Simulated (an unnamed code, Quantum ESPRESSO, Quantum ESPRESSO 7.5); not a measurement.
# honeycomb GeSe, 1 layer: capacitance across a vacuum gap

Aim: potential against charge for honeycomb GeSe, 1 layer facing a metal electrode, and the capacitance that follows.

Main program and level: Quantum ESPRESSO 7.5; plane-wave DFT, PBE, GBRV ultrasoft pseudopotentials (geometry by the unnamed code with PAW datasets; geometry under PBE).

### 1. Starting point

The cell holds 2 atoms: 1 Se and 1 Ge. Cell: a = 3.670 Å, b = 3.670 Å, c = 17.450 Å, α = 90.0°, β = 90.0°, γ = 120.0°. It derives from GeSe. Vacuum lies along c.

This sheet is a model structure: its symmetry is held, and its stability is not tested here.

### 2. Relaxation with the unnamed code

The geometry comes first, from a plane-wave PAW code, so that the later runs on this slab share one structure.

Contents of input.yaml:

```yaml
crystal:
  lattice:
    - [3.67, 0.0, 0.0]
    - [-1.835, 3.1783132319, 0.0]
    - [0.0, 0.0, 17.45]
  atoms:
    - { symbol: Se, position: [0.6666666667, 0.3333333333, 0.4584527221] }
    - { symbol: Ge, position: [0.3333333333, 0.6666666667, 0.5415472779] }
kpoints:
  mp_grid: { grid: [12, 12, 1] }
hamiltonian:
  xc: pbe
scf:
  occupations: { method: fermi_dirac, width: 0.05 }
  convergence: { dr2_threshold: 1.0e-08 }
efield:
  axis: 3
  dipole_correction: true
  ramp_position: 0.97
  ramp_width: 0.04
relax:
  f_tol: 0.01
  cell: { fix: [c, alpha, beta] }
output:
  write_potential: true
  write_density: true
  volumetric_format: npy
```

Started as:

```
$ dft run input.yaml --threads 4 --pin off --max-ram 8192MiB --backend cpu --events-out ev --progress --plain --runs-dir out
```

Numbers of over 12 decimals in the logs are rounded to 6 here.

Output:

```text
Warning: relax.cell: scf.convergence.dr2_threshold = 1e-8 eV is looser than the 2e-10 eV advised for a relaxation that steers and ends on the stress (1e-10 eV for each atom of the cell: 2). What an SCF threshold leaves in a stress goes as its square root, and in the free energy as the threshold itself, and one threshold admits the most on a small cell: [figures from the program's tests cut] Set scf.convergence.dr2_threshold to 2e-10 eV or tighter. The threshold is an SCF's pass mark: one that does not reach it within its budget of iterations ends unconverged, or closes short of it on a stop that the run arms, and scf.convergence.dr2_threshold's page says what that costs each kind of run
Engine: dft, aarch64-unknown-linux-gnu
Pseudopotentials: kind: paw
Pseudopotential: Se, paw, valence charge 16, recommended cutoff 420 eV (normal), Se.paw
Pseudopotential: Ge, paw, valence charge 14, recommended cutoff 420 eV (normal), Ge.paw
Functional definition: PBE
  parameter kappa = 0.804
  parameter beta = 0.066725
  exchange = pbe_x(kappa = kappa, mu = beta*pi^2/3)
  correlation = pbe_c(beta = beta)
Crystal: 2 atoms, lattice volume = 203.544 Å³
Basis set: ecut = 420 eV, 3983 PW (Γ), exchange–correlation on 50×50×240 points (8 copies of the dense FFT grid, shifted against one another)
Bands: 19, of which v1, the nominal top of the filled ones, is band 15 counted from 1 (14 counted from 0)
Symmetry: 6 space group operations
Space group: P3m1 (ITA 156), of the structure as read, at distance tolerance 5.9e-5 Å
k-points: 19 of 144 (time reversal used)
Non-local potential: Se, projectors of the file, l = 0: 2, l = 1: 2, l = 2: 3, l = 3: 1
Non-local potential: Ge, projectors of the file, l = 0: 2, l = 1: 2, l = 2: 3, l = 3: 1
PAW form: soft (Blöchl's): semilocal exchange-correlation on the pseudo side does not see the compensation charge
PAW one-centre angular grid: Se, 590 points (default); XC on 64 Gauss nodes
PAW one-centre angular grid: Ge, 590 points (default); XC on 64 Gauss nodes
Initial density: superposition of atomic densities (neutral atoms: chi_scale 0, normalization atom), corrected by the library's trained network
Initial wavefunctions: pseudopotential atomic-orbital guess
Functional: x = pbe(κ = 0.804, μ = 0.219515), c = pbe(β = 0.066725)
SCF iter   1: F=—  HF=-9764.436965 eV  |F-HF|=—  |Δ(HF+E_count)|=         —  Δρ=9.96e-4  dr2=5.32e-3  ethr=1.77e-3  p=0.064 e·Å  D=5.70e-2 V/Å  ΔV_dip=-1.00 eV  dr2_dipole=2.27e-3  V_vac-E_F(+/−)=4.26/5.25 eV  ⟨swp⟩=6.9  Hψ=1942  notcnv=0
efield: sawtooth ramp at fractional position 0.9700 (set: `efield.ramp_position`, or a place that a band, a saddle search or an elastic batch's reference lends), width 0.0400; the density the first Hamiltonian is built on has a dipole p = 0.064 e·Å; the dipole correction subtracts the counter field D = 5.70e-2 V/Å, which shifts the + side's vacuum level by -1.00 eV against the − side's; the planar-averaged density in the ramp window peaks in size at 4.7e-5 e/Å³
preconditioner: auto → none  [insulator: Δε(μ)=2.321 eV  Ē_g=9.437 eV  σ=0.050 eV  W_gap=1.00  n_scr=16 (ndim 8)  ℏωp=8.2 eV  f_vac=0.705  D(μ)=0.00/eV (n_scr^D=0)  ε∞_Penn≈1.8]
SCF iter   2: F=—  HF=-9764.440362 eV  |F-HF|=—  |Δ(HF+E_count)|=   3.40e-3  Δρ=1.36e-3  dr2=2.47e-2  ethr=1.77e-5  p=0.028 e·Å  D=2.53e-2 V/Å  ΔV_dip=-0.44 eV  dr2_dipole=4.15e-3  V_vac-E_F(+/−)=4.49/4.93 eV  ⟨swp⟩=3.3  Hψ=784  notcnv=0
SCF iter   3: F=—  HF=-9764.437794 eV  |F-HF|=—  |Δ(HF+E_count)|=   2.57e-3  Δρ=6.31e-4  dr2=4.91e-3  ethr=1.77e-5  p=0.047 e·Å  D=4.20e-2 V/Å  ΔV_dip=-0.73 eV  dr2_dipole=1.68e-3  V_vac-E_F(+/−)=4.34/5.07 eV  ⟨swp⟩=2.8  Hψ=766  notcnv=0
SCF iter   4: F=—  HF=-9764.437322 eV  |F-HF|=—  |Δ(HF+E_count)|=   4.72e-4  Δρ=2.21e-4  dr2=3.31e-4  ethr=1.64e-5  p=0.037 e·Å  D=3.28e-2 V/Å  ΔV_dip=-0.57 eV  dr2_dipole=1.22e-4  V_vac-E_F(+/−)=4.38/4.95 eV  ⟨swp⟩=1.7  Hψ=392  notcnv=0
SCF iter   5: F=—  HF=-9764.437399 eV  |F-HF|=—  |Δ(HF+E_count)|=   7.70e-5  Δρ=5.77e-5  dr2=1.16e-5  ethr=1.10e-6  p=0.033 e·Å  D=2.89e-2 V/Å  ΔV_dip=-0.50 eV  dr2_dipole=3.02e-6  V_vac-E_F(+/−)=4.40/4.90 eV  ⟨swp⟩=2.0  Hψ=435  notcnv=0
SCF iter   6: F=—  HF=-9764.437431 eV  |F-HF|=—  |Δ(HF+E_count)|=   3.18e-5  Δρ=9.31e-6  dr2=1.78e-7  ethr=3.88e-8  p=0.032 e·Å  D=2.82e-2 V/Å  ΔV_dip=-0.49 eV  dr2_dipole=6.58e-10  V_vac-E_F(+/−)=4.40/4.89 eV  ⟨swp⟩=2.0  Hψ=496  notcnv=0
SCF iter   7: F=—  HF=-9764.437438 eV  |F-HF|=—  |Δ(HF+E_count)|=   7.17e-6  Δρ=2.96e-6  dr2=1.68e-8  ethr=5.94e-10  p=0.032 e·Å  D=2.81e-2 V/Å  ΔV_dip=-0.49 eV  dr2_dipole=5.45e-11  V_vac-E_F(+/−)=4.40/4.89 eV  ⟨swp⟩=2.3  Hψ=643  notcnv=0
SCF iter   8: F=-9764.437438 eV  HF=-9764.437438 eV  |F-HF|=2.24e-9  |Δ(HF+E_count)|=   2.97e-8  Δρ=5.59e-7  dr2=7.80e-10  ethr=3.33e-11  p=0.032 e·Å  D=2.81e-2 V/Å  ΔV_dip=-0.49 eV  dr2_dipole=8.30e-14  V_vac-E_F(+/−)=4.40/4.89 eV  ⟨swp⟩=8.2  Hψ=1949  notcnv=0
SCF 1 converged in 8 iterations: F = -9764.437438 eV  dr2 = 7.80e-10
  greatest PAW one-centre occupation: 1.000 electrons in one spin orbital (limit 2), on the Se atom at site 0 (counted from 0), in its partial waves of l = 2
relax step   1: F+E_penalty+E_count = -9764.43743844 eV  Δ(F+E_penalty+E_count) = +0.000e0 eV  max|allowed force component| = 7.666e-2 eV/Å  Δτ_max = 0.0000 Å  P = -0.058 GPa  Ω = 203.544 Å³  fix = [c, alpha, beta]  reactions: c -0.088 GPa  (8 SCF iters, accepted)
Crystal: 2 atoms, lattice volume = 203.865 Å³
Initial density: handed on by an earlier stage of this run
Initial wavefunctions: those handed on with the density
iter 1 solved again at ethr=3.05e-6 eV; its pass at ethr=3.10e-3 eV (dr2=9.16e-4 eV) is discarded
SCF iter   1: F=—  HF=-9764.437491 eV  |F-HF|=—  |Δ(HF+E_count)|=         —  Δρ=3.53e-4  dr2=9.17e-4  ethr=3.05e-6  p=0.032 e·Å  D=2.81e-2 V/Å  ΔV_dip=-0.49 eV  dr2_dipole=1.32e-4  V_vac-E_F(+/−)=4.39/4.88 eV  ⟨swp⟩=1.8  Hψ=1833  notcnv=0
efield: sawtooth ramp at fractional position 0.9700 (set: `efield.ramp_position`, or a place that a band, a saddle search or an elastic batch's reference lends), width 0.0400; the density the first Hamiltonian is built on has a dipole p = 0.032 e·Å; the dipole correction subtracts the counter field D = 2.81e-2 V/Å, which shifts the + side's vacuum level by -0.49 eV against the − side's; the planar-averaged density in the ramp window peaks in size at 1.4e-5 e/Å³
preconditioner: auto → none  [insulator: Δε(μ)=2.293 eV  Ē_g=9.492 eV  σ=0.050 eV  W_gap=1.00  n_scr=16 (ndim 8)  ℏωp=8.2 eV  f_vac=0.705  D(μ)=0.00/eV (n_scr^D=0)  ε∞_Penn≈1.8]
[...]
preconditioner: auto → none  [insulator: Δε(μ)=2.302 eV  Ē_g=9.487 eV  σ=0.050 eV  W_gap=1.00  n_scr=16 (ndim 8)  ℏωp=8.2 eV  f_vac=0.704  D(μ)=0.00/eV (n_scr^D=0)  ε∞_Penn≈1.8]
SCF iter   2: F=—  HF=-9764.437903 eV  |F-HF|=—  |Δ(HF+E_count)|=   1.35e-4  Δρ=2.98e-4  dr2=1.26e-3  ethr=8.69e-7  p=0.034 e·Å  D=3.05e-2 V/Å  ΔV_dip=-0.53 eV  dr2_dipole=3.00e-4  V_vac-E_F(+/−)=4.38/4.91 eV  ⟨swp⟩=2.0  Hψ=497  notcnv=0  recentre
SCF iter   3: F=—  HF=-9764.437721 eV  |F-HF|=—  |Δ(HF+E_count)|=   1.82e-4  Δρ=1.15e-4  dr2=6.85e-5  ethr=8.69e-7  p=0.030 e·Å  D=2.70e-2 V/Å  ΔV_dip=-0.47 eV  dr2_dipole=8.81e-6  V_vac-E_F(+/−)=4.41/4.89 eV  ⟨swp⟩=2.0  Hψ=416  notcnv=0
SCF iter   4: F=—  HF=-9764.437717 eV  |F-HF|=—  |Δ(HF+E_count)|=   4.01e-6  Δρ=3.65e-5  dr2=1.34e-6  ethr=2.28e-7  p=0.031 e·Å  D=2.74e-2 V/Å  ΔV_dip=-0.48 eV  dr2_dipole=1.61e-8  V_vac-E_F(+/−)=4.41/4.89 eV  ⟨swp⟩=2.0  Hψ=417  notcnv=0
SCF iter   5: F=—  HF=-9764.437725 eV  |F-HF|=—  |Δ(HF+E_count)|=   7.87e-6  Δρ=6.42e-6  dr2=5.85e-8  ethr=4.45e-9  p=0.031 e·Å  D=2.73e-2 V/Å  ΔV_dip=-0.48 eV  dr2_dipole=6.82e-10  V_vac-E_F(+/−)=4.41/4.88 eV  ⟨swp⟩=2.0  Hψ=456  notcnv=0
SCF iter   6: F=-9764.437725 eV  HF=-9764.437725 eV  |F-HF|=5.51e-10  |Δ(HF+E_count)|=  1.60e-10  Δρ=1.39e-6  dr2=1.87e-9  ethr=3.33e-11  p=0.031 e·Å  D=2.73e-2 V/Å  ΔV_dip=-0.48 eV  dr2_dipole=3.41e-11  V_vac-E_F(+/−)=4.41/4.88 eV  ⟨swp⟩=8.5  Hψ=2006  notcnv=0
SCF 3 converged in 6 iterations: F = -9764.437725 eV  dr2 = 1.87e-9
relax step   3: F+E_penalty+E_count = -9764.43772519 eV  Δ(F+E_penalty+E_count) = -2.867e-4 eV  max|allowed force component| = 1.213e-3 eV/Å  Δτ_max = 0.0037 Å  P = -0.006 GPa  Ω = 203.569 Å³  energy of the carried Pulay correction = -7.081e-7 eV  fix = [c, alpha, beta]  reactions: c -0.002 GPa  (6 SCF iters, accepted)
Initial wavefunctions: pseudopotential atomic-orbital guess (no wavefunctions were taken with the density)
iter 1 solved again at ethr=1.54e-7 eV; its pass at ethr=3.10e-3 eV (dr2=4.62e-5 eV) is discarded
SCF iter   1: F=—  HF=-9764.436094 eV  |F-HF|=—  |Δ(HF+E_count)|=         —  Δρ=7.52e-5  dr2=2.51e-7  ethr=1.54e-7  p=0.031 e·Å  D=2.73e-2 V/Å  ΔV_dip=-0.48 eV  dr2_dipole=3.14e-9  V_vac-E_F(+/−)=4.41/4.88 eV  ⟨swp⟩=3.6  Hψ=2851  notcnv=0
efield: sawtooth ramp at fractional position 0.9700 (set: `efield.ramp_position`, or a place that a band, a saddle search or an elastic batch's reference lends), width 0.0400; the density the first Hamiltonian is built on has a dipole p = 0.031 e·Å; the dipole correction subtracts the counter field D = 2.73e-2 V/Å, which shifts the + side's vacuum level by -0.48 eV against the − side's; the planar-averaged density in the ramp window peaks in size at 1.5e-5 e/Å³
preconditioner: auto → none  [insulator: Δε(μ)=2.305 eV  Ē_g=9.475 eV  σ=0.050 eV  W_gap=1.00  n_scr=16 (ndim 8)  ℏωp=8.2 eV  f_vac=0.705  D(μ)=0.00/eV (n_scr^D=0)  ε∞_Penn≈1.8]
SCF iter   2: F=—  HF=-9764.437150 eV  |F-HF|=—  |Δ(HF+E_count)|=   1.06e-3  Δρ=3.77e-5  dr2=1.56e-7  ethr=8.36e-10  p=0.031 e·Å  D=2.74e-2 V/Å  ΔV_dip=-0.48 eV  dr2_dipole=2.93e-8  V_vac-E_F(+/−)=4.41/4.89 eV  ⟨swp⟩=3.0  Hψ=643  notcnv=0
SCF iter   3: F=—  HF=-9764.437576 eV  |F-HF|=—  |Δ(HF+E_count)|=   4.26e-4  Δρ=1.76e-5  dr2=9.86e-7  ethr=5.22e-10  p=0.031 e·Å  D=2.72e-2 V/Å  ΔV_dip=-0.48 eV  dr2_dipole=2.19e-7  V_vac-E_F(+/−)=4.41/4.88 eV  ⟨swp⟩=3.5  Hψ=610  notcnv=0  recentre
SCF iter   4: F=—  HF=-9764.437715 eV  |F-HF|=—  |Δ(HF+E_count)|=   1.39e-4  Δρ=2.68e-6  dr2=2.61e-9  ethr=3.33e-11  p=0.031 e·Å  D=2.73e-2 V/Å  ΔV_dip=-0.48 eV  dr2_dipole=4.03e-10  V_vac-E_F(+/−)=4.41/4.88 eV  ⟨swp⟩=9.9  Hψ=2536  notcnv=0
SCF iter   5: F=-9764.437726 eV  HF=-9764.437725 eV  |F-HF|=9.38e-7  |Δ(HF+E_count)|=   9.78e-6  Δρ=5.65e-7  dr2=3.84e-10  ethr=8.71e-12  p=0.031 e·Å  D=2.73e-2 V/Å  ΔV_dip=-0.48 eV  dr2_dipole=4.14e-11  V_vac-E_F(+/−)=4.41/4.88 eV  ⟨swp⟩=8.3  Hψ=2137  notcnv=0
SCF 4 converged in 5 iterations: F = -9764.437726 eV  dr2 = 3.84e-10
relax step   4: F+E_penalty+E_count = -9764.43772583 eV  Δ(F+E_penalty+E_count) = -6.428e-7 eV  max|allowed force component| = 1.194e-3 eV/Å  Δτ_max = 0.0000 Å  P = -0.006 GPa  Ω = 203.569 Å³  fix = [c, alpha, beta]  reactions: c -0.001 GPa  stress off target by 8.95e-3 GPa on what of the cell is left free  SCF on the basis re-selected at this cell (its energy is not comparable with the rows above)  (5 SCF iters)
basis re-selected at this cell: Δ(F+E_penalty+E_count) = -6.428e-7 eV, ΔP = +0.000 GPa vs the last step (what re-selecting the basis moved, of the pressure what is left beyond the Pulay correction that the steps carried, after the strain that the cell walked since its last selection, with what the two solves' SCF thresholds leave and, on support functions, any second-order correction that the steps lacked; it is no m [...]
WARN: The output density's exchange-correlation potential varies sharply where the density is thin. Do not read a vacuum level from v_tot or v_xc, or from such a field of the output density. On a cell that repeats whose density bears no net charge and no dipole along the vacuum's axis use v_es (v_loc + v_h of the components); under efield.dipole_correction with no amplitude use v_es + v_field, which holds any externa [...]
SCF converged after 5 iterations
Free energy (F): -9764.437726 eV
Harris-Foulkes:  -9764.437725 eV  (|F-HF|=9.38e-7)
Internal energy: -9764.437726 eV  (E = F + TS)
E sigma→0 (E₀):  -9764.437726 eV
Fermi energy:    -1.569339 eV
Dipole field:    D = 0.027337 V/Å  (p = 0.030753 e·Å, saw-weighted, corrected)
Work function:   Φ+ = 4.4079 eV   Φ− = 4.8849 eV
Levels:          The Fermi level and band energies are counted from a zero that moves with the ramp; work functions are not
--- Per-component energies (eV) ---
  E_band       = -832.617398
  E_kinetic    = 226.970052
  E_local      = -18737.988096  (includes V_loc(G=0)·N_el)
  E_nonlocal   = -180.816833
  E_hartree    = 9053.334498
  E_xc         = -178.724045
  E_vxc        = -161.057847  (∫ρ·V_xc dr)
  E_paw        = -3926.964493  (= ΣΔE_a)
  E_vpaw       = -86.292360  (= ΣTr[D̂ρ^β])
  E_aug_tail   = -0.000283  (compensation charges beyond the density's cutoff)
  E_efield     = 0.000420  (sawtooth field / dipole correction)
  E_vefield    = -0.102833  (∫n·V_field dr)
  E_ewald      = 3979.751054
  E_smearing   = -0.000000  (= −TS)
  E_closure    = -0.000000  (closes the sum)
  Σ components = -9764.437726   (vs F -9764.437726, Δ=0.00e0)
--- Forces (eV/Å), atoms counted from 1 ---
  atom   1  Se     0.00000000    -0.00000000     0.00119350
  atom   2  Ge     0.00000000    -0.00000000    -0.00119368
  max |Σ_I F_I| component: 1.82e-7 eV/Å
--- Stress (GPa, compression-positive) ---
       -0.008948      -0.000000       0.000000
       -0.000000      -0.008948       0.000000
        0.000000       0.000000      -0.001316
  P = ⅓ Tr σ = -0.0064 GPa (-0.064 kbar)
--- Band table (eV; the first three rows and the last of 19) ---
  k-point 0: bands = [... 11 lower, -9.0563, -2.9779, -2.8317, -2.8317, -0.2530, 1.8531, 1.8531, 2.5567]
  k-point 1: bands = [... 11 lower, -9.0363, -3.5090, -2.9641, -2.8655, 0.1849, 1.6160, 1.9759, 2.6779]
  k-point 2: bands = [... 11 lower, -9.0115, -4.5451, -3.2842, -2.7954, 0.2366, 1.7152, 2.2212, 3.0167]
  k-point 18: bands = [... 11 lower, -9.9203, -6.3632, -4.7691, -3.6471, -0.1686, 1.8472, 2.5385, 5.8141]
--- Relaxed structure (3 steps of the walk, 2 accepted, 1 SCFs on fresh bases) ---
  F+E_penalty+E_count = -9764.43772583 eV   max|allowed force component| = 1.194e-3 eV/Å   (the final SCF, on the basis selected at the relaxed cell)
  cell:  # Å, volume = 203.5693 Å³
    - [3.670228, 0.0, 0]
    - [-1.835114, 3.178511, 0]
    - [0, 0, 17.45]
  atoms:
    - { symbol: Se, position: [0.666667, 0.333333, 0.458667] }
    - { symbol: Ge, position: [0.333333, 0.666667, 0.541333] }
```

It took 5.5 s on 4 threads of Arm Neoverse V2, shared host; peak memory 0.48 GiB; 19 s of CPU time.

Little changed from the start: no atom moved by 0.005 Å and no cell edge by 0.1 %.

Read from the output:

| Item | Value |
| --- | --- |
| free energy | -9764.4377 eV |
| Fermi energy | -1.569 eV |
| gap by band count | 2.305 eV |
| symmetry operations | 6 |
| dipole along the normal | 0.03075 e·Å |
| vacuum level at the upper face over a Fermi level inside the gap | 4.408 eV |
| vacuum level at the lower face over a Fermi level inside the gap | 4.885 eV |

(Continued in part 2 of 5.)

[Logs are printed without paths, hosts, clocks, repeated set-up lines and the standing remarks that a program may print on its own settings, such as how far it seeks lower states.]

[Hosts, paths, dates, database ids (printed as entryN), source tags and the programs' standing remarks are cut or masked in the printed files.]

[Maps of the electrostatic potential energy from the unnamed code leave out the sawtooth potential of an applied field or a dipole correction, so their vacuum need not be flat; planar profiles and work functions include it.]
